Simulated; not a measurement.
# Simulated STM of H-SiC-F chair, 2 layers, AA

What would an STM show on H-SiC-F chair, 2 layers, AA at several biases?

Main program and level: unnamed code; plane-wave DFT, LDA, built-in PAW, in the first sound run; inputs show where later runs differ.

### 1. The starting structure

The cell holds 8 atoms: 2 F, 2 C, 2 Si and 2 H. Cell: a = 3.086 Å, b = 3.086 Å, c = 49.447 Å, α = 90.0°, β = 90.0°, γ = 120.0°. Vacuum lies along c.

### 2. Relaxation

The starting cell is a guess, so the in-plane lattice and the atoms are relaxed first, with the slab cut off from its images along the normal.

File input.yaml:

```yaml
crystal:
  lattice:
    - [3.0855, 0.0, 0.0]
    - [-1.54275, 2.6721213834, 0.0]
    - [0.0, 0.0, 49.4466666688]
  atoms:
    - { symbol: F, position: [0.6666666667, 0.3333333333, 0.4064985843] }
    - { symbol: C, position: [0.6666666667, 0.3333333333, 0.4333962518] }
    - { symbol: Si, position: [0.3333333333, 0.6666666667, 0.4460024268] }
    - { symbol: H, position: [0.3333333333, 0.6666666667, 0.4747202373] }
    - { symbol: F, position: [0.6666666667, 0.3333333333, 0.5252797627] }
    - { symbol: C, position: [0.6666666667, 0.3333333333, 0.5521774302] }
    - { symbol: Si, position: [0.3333333333, 0.6666666667, 0.5647836052] }
    - { symbol: H, position: [0.3333333333, 0.6666666667, 0.5935014157] }
  periodic: [true, true, false]
kpoints:
  mp_grid: { grid: [10, 10, 1] }
hamiltonian:
  xc: lda
scf:
  occupations: { method: fermi_dirac, width: 0.05 }
  convergence: { dr2_threshold: 1.0e-09 }
relax:
  f_tol: 0.015
  max_steps: 90
  cell: {}
output:
  write_potential: true
  write_density: true
  volumetric_format: npy
```

Command:

```console
$ dft run input.yaml --threads 2 --pin off --max-ram 3072MiB --backend cpu --events-out ev --progress --plain --runs-dir out
```

Numbers of over 12 decimals in the logs are rounded to 6 here.

What it wrote:

```text
Warning: relax.cell: scf.convergence.dr2_threshold = 1e-9 eV is looser than the 2.15962793847e-10 eV advised for a relaxation that steers and ends on the stress (1e-10 eV for each atom of the cell: 8, times the square of relax.cell.stress_2d_tol = 0.05 N/m over 19.2 Å (the atoms' height at the walk's start and 5 Å past either face), 2.598e-2 GPa, over a crystal's default 0.05). What an SCF threshold leaves in a stress goes as its square root, and in the free energy as the threshold itself, and one threshold admits the most on a small cell: [figures from the program's tests cut] Set scf.convergence.dr2_threshold to 2.15962793847e-10 eV or tighter. [rest of the remark cut]
Engine: dft, aarch64-unknown-linux-gnu
Pseudopotentials: kind: paw
Pseudopotential: F, paw, valence charge 7, recommended cutoff 420 eV (normal), F.paw
Pseudopotential: C, paw, valence charge 4, recommended cutoff 420 eV (normal), C.paw
Pseudopotential: Si, paw, valence charge 4, recommended cutoff 420 eV (normal), Si.paw
Pseudopotential: H, paw, valence charge 1, recommended cutoff 420 eV (normal), H.paw
Functional definition: SPW92
  exchange = slater_x
  correlation = pw_c
Crystal: 8 atoms, lattice volume = 407.679 Å³
Basis set: ecut = 420 eV, 7917 PW (Γ)
Bands: 24, of which v1, the nominal top of the filled ones, is band 16 counted from 1 (15 counted from 0)
Symmetry: 6 space group operations
Space group: P3m1 (ITA 156), of the structure as read, at distance tolerance 7.4e-5 Å
k-points: 14 of 100 (time reversal used)
Non-local potential: F, projectors of the file, l = 0: 2, l = 1: 2, l = 2: 1
Non-local potential: C, projectors of the file, l = 0: 2, l = 1: 2, l = 2: 1
Non-local potential: Si, projectors of the file, l = 0: 2, l = 1: 2, l = 2: 2
Non-local potential: H, projectors of the file, l = 0: 2, l = 1: 1
PAW form: soft (Blöchl's): semilocal exchange-correlation on the pseudo side does not see the compensation charge
PAW frozen core: F, regenerated for the run's functional, and the local potential with it (the file was generated under x = pbe(κ = 0.804, μ = 0.219515), c = pbe(β = 0.066725))
PAW frozen core: C, regenerated for the run's functional, and the local potential with it (the file was generated under x = pbe(κ = 0.804, μ = 0.219515), c = pbe(β = 0.066725))
PAW frozen core: Si, regenerated for the run's functional, and the local potential with it (the file was generated under x = pbe(κ = 0.804, μ = 0.219515), c = pbe(β = 0.066725))
PAW one-centre angular grid: F, 110 points (default); XC on 64 Gauss nodes
PAW one-centre angular grid: C, 110 points (default); XC on 64 Gauss nodes
PAW one-centre angular grid: Si, 110 points (default); XC on 64 Gauss nodes
PAW one-centre angular grid: H, 110 points (default); XC on 64 Gauss nodes
Initial density: superposition of atomic densities (neutral atoms: chi_scale 0, normalization atom), corrected by the library's trained network
Initial wavefunctions: pseudopotential atomic-orbital guess
Functional: x = slater, c = lda
SCF iter   1: F=—  HF=-3319.128505 eV  |F-HF|=—  |Δ(HF+E_count)|=         —  Δρ=5.07e-3  dr2=3.80e-1  ethr=1.77e-3  ⟨swp⟩=13.3  Hψ=2984  notcnv=0  defer=6
preconditioner: auto → Resta (q_TF=auto, 1.785 Å⁻¹)  ε∞=1.6  [insulator: Δε(μ)=1.988 eV  Ē_g=12.093 eV  σ=0.050 eV  W_gap=1.00  n_scr=28 (ndim 8)  ℏωp=9.7 eV  f_vac=0.758  D(μ)=0.00/eV (n_scr^D=0)  ε∞_Penn≈1.6  vacuum switching on, ρ_ref=1.1e-2 e/Å³]
SCF iter   2: F=—  HF=-3319.040494 eV  |F-HF|=—  |Δ(HF+E_count)|=   8.80e-2  Δρ=4.53e-3  dr2=1.02e-1  ethr=1.19e-3  ⟨swp⟩=4.1  Hψ=787  notcnv=0  defer=41
SCF iter   3: F=—  HF=-3319.021704 eV  |F-HF|=—  |Δ(HF+E_count)|=   1.88e-2  Δρ=1.43e-3  dr2=1.44e-2  ethr=3.19e-4  ⟨swp⟩=4.5  Hψ=845  notcnv=0  defer=36
SCF iter   4: F=—  HF=-3319.017697 eV  |F-HF|=—  |Δ(HF+E_count)|=   4.01e-3  Δρ=6.01e-4  dr2=1.53e-3  ethr=4.50e-5  ⟨swp⟩=3.3  Hψ=622  notcnv=0  defer=36
SCF iter   5: F=—  HF=-3319.017267 eV  |F-HF|=—  |Δ(HF+E_count)|=   4.30e-4  Δρ=1.57e-4  dr2=1.04e-4  ethr=4.78e-6  ⟨swp⟩=3.4  Hψ=781  notcnv=0  defer=34
SCF iter   6: F=—  HF=-3319.017266 eV  |F-HF|=—  |Δ(HF+E_count)|=   1.85e-6  Δρ=7.53e-5  dr2=2.74e-5  ethr=3.25e-7  ⟨swp⟩=3.4  Hψ=696  notcnv=0  defer=34
SCF iter   7: F=—  HF=-3319.017259 eV  |F-HF|=—  |Δ(HF+E_count)|=   6.46e-6  Δρ=2.02e-5  dr2=1.30e-6  ethr=8.57e-8  ⟨swp⟩=3.1  Hψ=533  notcnv=0  defer=34
SCF iter   8: F=—  HF=-3319.017279 eV  |F-HF|=—  |Δ(HF+E_count)|=   1.96e-5  Δρ=6.15e-6  dr2=1.07e-7  ethr=4.07e-9  ⟨swp⟩=2.9  Hψ=635  notcnv=0  defer=34
SCF iter   9: F=—  HF=-3319.017279 eV  |F-HF|=—  |Δ(HF+E_count)|=   5.06e-8  Δρ=1.34e-6  dr2=8.91e-9  ethr=3.35e-10  ⟨swp⟩=3.0  Hψ=618  notcnv=0  defer=34
SCF iter  10: F=-3319.017279 eV  HF=-3319.017279 eV  |F-HF|=1.77e-10  |Δ(HF+E_count)|=   2.32e-9  Δρ=4.13e-7  dr2=4.53e-10  ethr=3.13e-12  ⟨swp⟩=11.9  Hψ=2516  notcnv=0
SCF 1 converged in 10 iterations: F = -3319.017279 eV  dr2 = 4.53e-10
  greatest PAW one-centre occupation: 0.928 electrons in one spin orbital (limit 2), on the F atom at site 4 (counted from 0), in its partial waves of l = 0
relax step   1: F+E_penalty+E_count = -3319.01727880 eV  Δ(F+E_penalty+E_count) = +0.000e0 eV  max|allowed force component| = 2.761e0 eV/Å  Δτ_max = 0.0000 Å  P = +2.137 N/m  Ω = 407.679 Å³  fix = [c, alpha, beta]  reactions: c +0.000 N/m  (10 SCF iters, accepted)
Crystal: 8 atoms, lattice volume = 409.438 Å³
Basis set: ecut = 420 eV, 7953 PW (Γ)
Initial density: handed on by an earlier stage of this run
Initial wavefunctions: those handed on with the density
iter 1 solved again at ethr=1.92e-3 eV; its pass at ethr=3.10e-3 eV (dr2=6.15e-1 eV) is discarded
SCF iter   1: F=—  HF=-3319.430095 eV  |F-HF|=—  |Δ(HF+E_count)|=         —  Δρ=2.18e-2  dr2=6.32e-1  ethr=1.92e-3  ⟨swp⟩=2.1  Hψ=2554  notcnv=0
preconditioner: auto → Resta (q_TF=auto, 1.784 Å⁻¹)  ε∞=1.7  [insulator: Δε(μ)=0.407 eV  Ē_g=11.351 eV  σ=0.050 eV  W_gap=0.96  n_scr=28 (ndim 8)  ℏωp=9.7 eV  f_vac=0.764  D(μ)=0.02/eV (n_scr^D=0)  ε∞_Penn≈1.7  vacuum switching on, ρ_ref=9.3e-3 e/Å³]
SCF iter   2: F=—  HF=-3319.280389 eV  |F-HF|=—  |Δ(HF+E_count)|=   1.50e-1  Δρ=9.25e-3  dr2=9.92e-2  ethr=1.92e-3  ⟨swp⟩=4.4  Hψ=1010  notcnv=0  defer=10
preconditioner: auto → LDOS  [insulator: Δε(μ)=0.292 eV  Ē_g=11.129 eV  σ=0.050 eV  W_gap=0.89  n_scr=28 (ndim 8)  ℏωp=9.7 eV  f_vac=0.764  D(μ)=0.06/eV (n_scr^D=2)  ε∞_Penn≈1.8  β→1.0]
SCF iter   3: F=—  HF=-3319.285532 eV  |F-HF|=—  |Δ(HF+E_count)|=   5.14e-3  Δρ=3.16e-3  dr2=9.60e-2  ethr=3.10e-4  ⟨swp⟩=4.8  Hψ=920  notcnv=0  defer=37
[...]
relax step   4: F+E_penalty+E_count = -3319.33042034 eV  Δ(F+E_penalty+E_count) = -4.165e-3 eV  max|allowed force component| = 1.060e-1 eV/Å  Δτ_max = 0.0493 Å  P = -0.501 N/m  Ω = 414.261 Å³  energy of the carried Pulay correction = -6.269e-3 eV  fix = [c, alpha, beta]  reactions: c -0.000 N/m  (10 SCF iters, accepted)
[...]
relax step   5: F+E_penalty+E_count = -3319.33198883 eV  Δ(F+E_penalty+E_count) = -1.568e-3 eV  max|allowed force component| = 1.249e-2 eV/Å  Δτ_max = 0.0063 Å  P = -0.078 N/m  Ω = 413.298 Å³  energy of the carried Pulay correction = -5.359e-3 eV  fix = [c, alpha, beta]  reactions: c -0.000 N/m  (8 SCF iters, accepted)
[...]
relax step   6: F+E_penalty+E_count = -3319.33214595 eV  Δ(F+E_penalty+E_count) = -1.571e-4 eV  max|allowed force component| = 1.853e-3 eV/Å  Δτ_max = 0.0023 Å  P = -0.006 N/m  Ω = 413.149 Å³  energy of the carried Pulay correction = -5.217e-3 eV  fix = [c, alpha, beta]  reactions: c -0.000 N/m  (7 SCF iters, accepted)
[...]
relax step   7: F+E_penalty+E_count = -3319.33753243 eV  Δ(F+E_penalty+E_count) = -5.386e-3 eV  max|allowed force component| = 2.252e-3 eV/Å  Δτ_max = 0.0000 Å  P = +0.124 N/m  Ω = 413.149 Å³  fix = [c, alpha, beta]  reactions: c +0.000 N/m  stress off target by 1.24e-1 N/m on what of the cell is left free  SCF on the basis re-selected at this cell (its energy is not comparable with the rows above)  (6 SCF iters)
[...]
relax step   8: F+E_penalty+E_count = -3319.33724476 eV  Δ(F+E_penalty+E_count) = +2.877e-4 eV  max|allowed force component| = 1.448e-3 eV/Å  Δτ_max = 0.0015 Å  P = +0.004 N/m  Ω = 413.480 Å³  energy of the carried Pulay correction = -3.149e-4 eV  fix = [c, alpha, beta]  reactions: c +0.000 N/m  (7 SCF iters, accepted)
iter 1 solved again at ethr=2.94e-7 eV; its pass at ethr=3.10e-3 eV (dr2=9.41e-5 eV) is discarded
SCF iter   1: F=—  HF=-3319.337316 eV  |F-HF|=—  |Δ(HF+E_count)|=         —  Δρ=1.49e-5  dr2=3.00e-8  ethr=2.94e-7  ⟨swp⟩=5.8  Hψ=4507  notcnv=0
eigensolver tolerance schedule: the retry pair's looser diagonalisation over-reported the residual by 3141.45 of it (diagonalisation noise at 0.42 of the residual, at the tolerance the schedule requests for it); recorded, not acted on — ethr = c·dr2/N_el stays at c = 1.0e-1
preconditioner: auto → LDOS  [insulator: Δε(μ)=0.211 eV  Ē_g=11.110 eV  σ=0.050 eV  W_gap=0.77  n_scr=28 (ndim 8)  ℏωp=9.7 eV  f_vac=0.767  D(μ)=0.11/eV (n_scr^D=2)  ε∞_Penn≈1.8  β→1.0]
SCF iter   2: F=—  HF=-3319.337569 eV  |F-HF|=—  |Δ(HF+E_count)|=   2.52e-4  Δρ=3.00e-6  dr2=3.45e-8  ethr=9.36e-11  ⟨swp⟩=4.9  Hψ=1183  notcnv=0  defer=1
SCF iter   3: F=—  HF=-3319.337569 eV  |F-HF|=—  |Δ(HF+E_count)|=   3.47e-9  Δρ=2.24e-6  dr2=2.39e-8  ethr=9.36e-11  ⟨swp⟩=2.2  Hψ=570  notcnv=0  defer=1
SCF iter   4: F=—  HF=-3319.337568 eV  |F-HF|=—  |Δ(HF+E_count)|=   4.09e-7  Δρ=9.44e-7  dr2=2.64e-9  ethr=7.48e-11  ⟨swp⟩=2.8  Hψ=535  notcnv=0  defer=1
SCF iter   5: F=-3319.337569 eV  HF=-3319.337569 eV  |F-HF|=4.98e-8  |Δ(HF+E_count)|=   3.58e-7  Δρ=1.33e-7  dr2=9.36e-11  ethr=3.13e-12  ⟨swp⟩=17.0  Hψ=3242  notcnv=0
SCF 9 converged in 5 iterations: F = -3319.337569 eV  dr2 = 9.36e-11
relax step   9: F+E_penalty+E_count = -3319.33756876 eV  Δ(F+E_penalty+E_count) = -3.240e-4 eV  max|allowed force component| = 1.488e-3 eV/Å  Δτ_max = 0.0000 Å  P = +0.008 N/m  Ω = 413.480 Å³  fix = [c, alpha, beta]  reactions: c +0.000 N/m  stress off target by 7.55e-3 N/m on what of the cell is left free  SCF on the basis re-selected at this cell (its energy is not comparable with the rows above)  (5 SCF iters)
basis re-selected at this cell: Δ(F+E_penalty+E_count) = -3.240e-4 eV, ΔP = +0.004 N/m vs the last step (what re-selecting the basis moved, of the pressure what is left beyond the Pulay correction that the steps carried, after the strain that the cell walked since its last selection, with what the two solves' SCF thresholds leave and, on support functions, any second-order correction that the steps lacked; it is no m [...]
WARN: The output density's exchange-correlation potential varies sharply where the density is thin. Do not read a vacuum level from v_tot or v_xc, or from such a field of the output density. On a cell that repeats whose density bears no net charge and no dipole along the vacuum's axis use v_es (v_loc + v_h of the components); under efield.dipole_correction with no amplitude use v_es + v_field, which holds any externa [...]
SCF converged after 5 iterations
Free energy (F): -3319.337569 eV
Harris-Foulkes:  -3319.337569 eV  (|F-HF|=4.98e-8)
Internal energy: -3319.336486 eV  (E = F + TS)
E sigma→0 (E₀):  -3319.337027 eV
Entropy (-TS):   -0.001083 eV (-0.135 meV/atom)
Fermi energy:    -5.167052 eV
--- Per-component energies (eV) ---
  E_band       = -460.152983
  E_kinetic    = 700.160775
  E_local      = -101434.095408  (includes V_loc(G=0)·N_el)
  E_nonlocal   = 264.006397
  E_hartree    = 50300.753835
  E_xc         = -377.645720
  E_vxc        = -436.556040  (∫ρ·V_xc dr)
  E_paw        = -1531.171848  (= ΣΔE_a)
  E_vpaw       = -155.177198  (= ΣTr[D̂ρ^β])
  E_aug_tail   = 0.001671  (compensation charges beyond the density's cutoff)
  E_ewald      = 48758.132982
  E_core_change = 0.520830  (= ΣΔE_core)
  E_smearing   = -0.001083  (= −TS)
  E_closure    = 0.000000  (closes the sum)
  Σ components = -3319.337569   (vs F -3319.337569, Δ=0.00e0)
--- Forces (eV/Å), atoms counted from 1 ---
  atom   1  F     -0.00000000    -0.00000000     0.00012108
  atom   2  C     -0.00000000     0.00000000    -0.00027698
  atom   3  Si     0.00000000    -0.00000000     0.00152769
  atom   4  H      0.00000000     0.00000000    -0.00112956
  atom   5  F     -0.00000000    -0.00000000    -0.00017140
  atom   6  C     -0.00000000    -0.00000000     0.00028176
  atom   7  Si     0.00000000    -0.00000000     0.00092065
  atom   8  H     -0.00000000    -0.00000000    -0.00095957
  max |Σ_I F_I| component: 3.14e-4 eV/Å
--- 2D stress c σ (N/m, compression-positive) ---
        0.007547      -0.000000      -0.000000
       -0.000000       0.007547      -0.000000
       -0.000000      -0.000000       0.000000
  P = ½ c Tr σ = 0.0075 N/m
--- Band table (eV; the first three rows and the last of 14) ---
  k-point 0: bands = [... 12 lower, -7.6297, -7.6297, -5.2950, -5.2950, -5.0841, -3.0043, -2.6553, -2.2085, ... 4 higher]
  k-point 1: bands = [... 12 lower, -8.2251, -7.7952, -5.8922, -5.4603, -4.7307, -2.7944, -2.2800, -2.0016, ... 4 higher]
  k-point 2: bands = [... 12 lower, -9.1999, -8.1606, -6.9631, -5.8248, -4.1773, -2.5692, -1.8180, -1.5212, ... 4 higher]
  k-point 13: bands = [... 12 lower, -10.0011, -9.5216, -8.2910, -7.2118, -3.1791, -2.3485, -0.8276, -0.1385, ... 4 higher]
  the weakly bound empty levels are not read free of the cell's end (no_gap_told)
--- Relaxed structure (7 steps of the walk, 7 accepted, 2 SCFs on fresh bases) ---
  F+E_penalty+E_count = -3319.33756876 eV   max|allowed force component| = 1.488e-3 eV/Å   (the final SCF, on the basis selected at the relaxed cell)
  cell:  # Å, volume = 413.4798 Å³
    - [3.107373, 0.0, 0]
    - [-1.553686, 2.691064, 0]
    - [0, 0, 49.4466666688]
  atoms:
    - { symbol: F, position: [0.666667, 0.333333, 0.409954] }
    - { symbol: C, position: [0.666667, 0.333333, 0.438286] }
    - { symbol: Si, position: [0.333333, 0.666667, 0.450310] }
    - { symbol: H, position: [0.333333, 0.666667, 0.480675] }
    - { symbol: F, position: [0.666667, 0.333333, 0.519415] }
    - { symbol: C, position: [0.666667, 0.333333, 0.547817] }
    - { symbol: Si, position: [0.333333, 0.666667, 0.559772] }
    - { symbol: H, position: [0.333333, 0.666667, 0.590130] }
```

The job ended after 2.3 min (2 threads of Arm Neoverse N1, shared host; peak memory 0.55 GiB; 4.3 min of CPU time).

The steps of the relaxation:

```csv
step,energy less that of the first step (eV),largest force component (eV/Å),volume (Å³)
1,0.0000,2.7608,407.68
2,-0.2486,1.3026,409.44
3,-0.3090,0.3672,414.46
4,-0.3131,0.1060,414.26
5,-0.3147,0.0125,413.30
6,-0.3149,0.0019,413.15
7*,-0.3203,0.0023,413.15
8,-0.3200,0.0014,413.48
9*,-0.3203,0.0015,413.48
```

Relaxation steps marked * repeat the geometry before them on a plane-wave basis chosen anew for their cell, so energy and pressure can jump there.

Forces are held to the 6 operations that the run works with; a distortion that breaks them can't arise in this run.

```csv
cell as run,before,after,change
a (Å),3.086,3.107,+0.7 %
b (Å),3.086,3.107,+0.7 %
```

The atoms that moved most (Å, along periodic axes as changes of fractional coordinates times the final cell, across vacuum about the mean position):

```csv
atom,dx,dy,dz,length
H4,0.000,0.000,0.294,0.294
F5,0.000,0.000,-0.290,0.290
Si7,0.000,0.000,-0.248,0.248
C2,0.000,0.000,0.242,0.242
C6,0.000,0.000,-0.216,0.216
Si3,0.000,0.000,0.213,0.213
F1,0.000,0.000,0.171,0.171
H8,0.000,0.000,-0.167,0.167
```

Numbers from this step:

| Item | Value |
| --- | --- |
| energy at zero smearing | -3319.3370 eV |

The lattice constant a goes from 3.086 to 3.107 Å.

[end of part 1 of 3]

[Logs are printed without paths, hosts, clocks, repeated set-up lines and the standing remarks that a program may print on its own settings, such as how far it seeks lower states.]

[Hosts, paths, dates, database ids (printed as entryN), source tags and the programs' standing remarks are cut or masked in the printed files.]
